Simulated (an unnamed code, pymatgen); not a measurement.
# Simulating diffraction from Zn3Br

Wanted: positions, intensities and indices of the lines of Zn3Br. The structure is made up (other elements in a known structure type) and was relaxed with DFT (r2SCAN) in that symmetry; it need not be stable.

Library: pymatgen 2026.9.24; kinematic powder X-ray diffraction, neutral independent atoms without anomalous dispersion, Lorentz-polarisation factor of an unpolarised beam without monochromator.

## Run 1: Co Kα (mean) X-rays, λ = 1.79026 Å

Contents of run.py:

```python
from pymatgen.analysis.diffraction.xrd import XRDCalculator
from pymatgen.core import Lattice, Structure

s = Structure.from_spacegroup(
    "Fm-3m", Lattice.cubic(7.01225),
    ["Br", "Zn", "Zn"],
    [[0, 0, 0],
     [0.5, 0, 0],
     [0.25, 0.25, 0.75]], tol=1e-3)
print(s.composition.formula, "|", len(s), "sites | density %.3f g/cm^3" % s.density)
calc = XRDCalculator(wavelength="CoKa")
pat = calc.get_pattern(s, two_theta_range=(5, 90))
print("two_theta,d_spacing,intensity,reflections")
for tt, d, i, hkls in zip(pat.x, pat.d_hkls, pat.y, pat.hkls):
    if i < 2:
        continue
    print(f"{tt:.3f},{d:.4f},{i:.2f}," + " ".join("(" + " ".join(map(str, h["hkl"])) + ")x%d" % h["multiplicity"] for h in hkls))
```

```console
$ python run.py
```

```text
Zn12 Br4 | 16 sites | density 5.319 g/cm^3
two_theta,d_spacing,intensity,reflections
42.330,2.4792,100.00,(2 2 0)x12
61.409,1.7531,16.55,(4 0 0)x6
77.418,1.4314,33.70,(4 2 2)x24
```

Time and hardware: 1.9 s on 4 threads of AMD EPYC 7B13 (Zen 3), on a shared host, peak memory 0.2 GiB.

3 lines are printed; the strongest is 220 at 42.33° (d = 2.479 Å).

## Run 2: Co Kα (mean) X-rays, λ = 1.79026 Å

Changes to run.py:

```diff
@@ -11 +11 @@
-calc = XRDCalculator(wavelength="CoKa")
+calc = XRDCalculator(wavelength="CoKa", debye_waller_factors={"Br": 1.04, "Zn": 0.98})
```

```console
$ python run.py
```

```text
Zn12 Br4 | 16 sites | density 5.319 g/cm^3
two_theta,d_spacing,intensity,reflections
42.330,2.4792,100.00,(2 2 0)x12
61.409,1.7531,15.26,(4 0 0)x6
77.418,1.4314,28.65,(4 2 2)x24
```

Run time: 1.9 s on 4 threads of AMD EPYC 7B13 (Zen 3), on a shared host, peak memory 0.2 GiB.

3 lines are printed; the strongest is 220 at 42.33° (d = 2.479 Å).

## Run 3: Co Kα (mean) X-rays, λ = 1.79026 Å

Changes to run.py:

```diff
@@ -11 +11 @@
-calc = XRDCalculator(wavelength="CoKa", debye_waller_factors={"Br": 1.04, "Zn": 0.98})
+calc = XRDCalculator(wavelength="CoKa", debye_waller_factors={"Br": 2.08, "Zn": 1.96})
```

```console
$ python run.py
```

```text
Zn12 Br4 | 16 sites | density 5.319 g/cm^3
two_theta,d_spacing,intensity,reflections
42.330,2.4792,100.00,(2 2 0)x12
61.409,1.7531,14.07,(4 0 0)x6
77.418,1.4314,24.36,(4 2 2)x24
```

It took 1.9 s on 4 threads of AMD EPYC 7B13 (Zen 3), with other jobs on the host, peak memory 0.2 GiB.

3 lines are printed; the strongest is 220 at 42.33° (d = 2.479 Å).

## Run 4: Co Kα (mean) X-rays, λ = 1.79026 Å

Changes to run.py:

```diff
@@ -11 +11 @@
-calc = XRDCalculator(wavelength="CoKa", debye_waller_factors={"Br": 2.08, "Zn": 1.96})
+calc = XRDCalculator(wavelength="CoKa", debye_waller_factors={"Br": 4.16, "Zn": 3.92})
```

```console
$ python run.py
```

```text
Zn12 Br4 | 16 sites | density 5.319 g/cm^3
two_theta,d_spacing,intensity,reflections
42.330,2.4792,100.00,(2 2 0)x12
61.409,1.7531,11.97,(4 0 0)x6
77.418,1.4314,17.62,(4 2 2)x24
```

It took 1.8 s on 4 threads of AMD EPYC 7B13 (Zen 3), on a shared host, peak memory 0.2 GiB.

3 lines are printed; the strongest is 220 at 42.33° (d = 2.479 Å).

**Reading.** The cell of run 1 is cubic, Fm-3m. All indices obey h, k, l all odd or all even, so the lattice is face-centred (F). The space group sets no further condition on zones or rows. Absences alone leave F23, Fm-3, F432, F-43m and Fm-3m; intensities must choose among them. The listed lines don't settle it: they also obey conditions that the true group lacks (for one, 0kl: k+l=4n; hhl: l=2n), since the lines that break them are weak, overlapped or out of range. Groups such as Fd-3c, F-43c, Fm-3c, Fd-3, Fd-3m, F4_132, Ia-3d and I-43d, each with conditions of its own, can't be excluded from this list. The lines of run 1 alone also index on a smaller cell.

[Logs are printed without paths, hosts, clocks, repeated set-up lines and the standing remarks that a program may print on its own settings, such as how far it seeks lower states.]

[A formula made up here can match a known compound.]
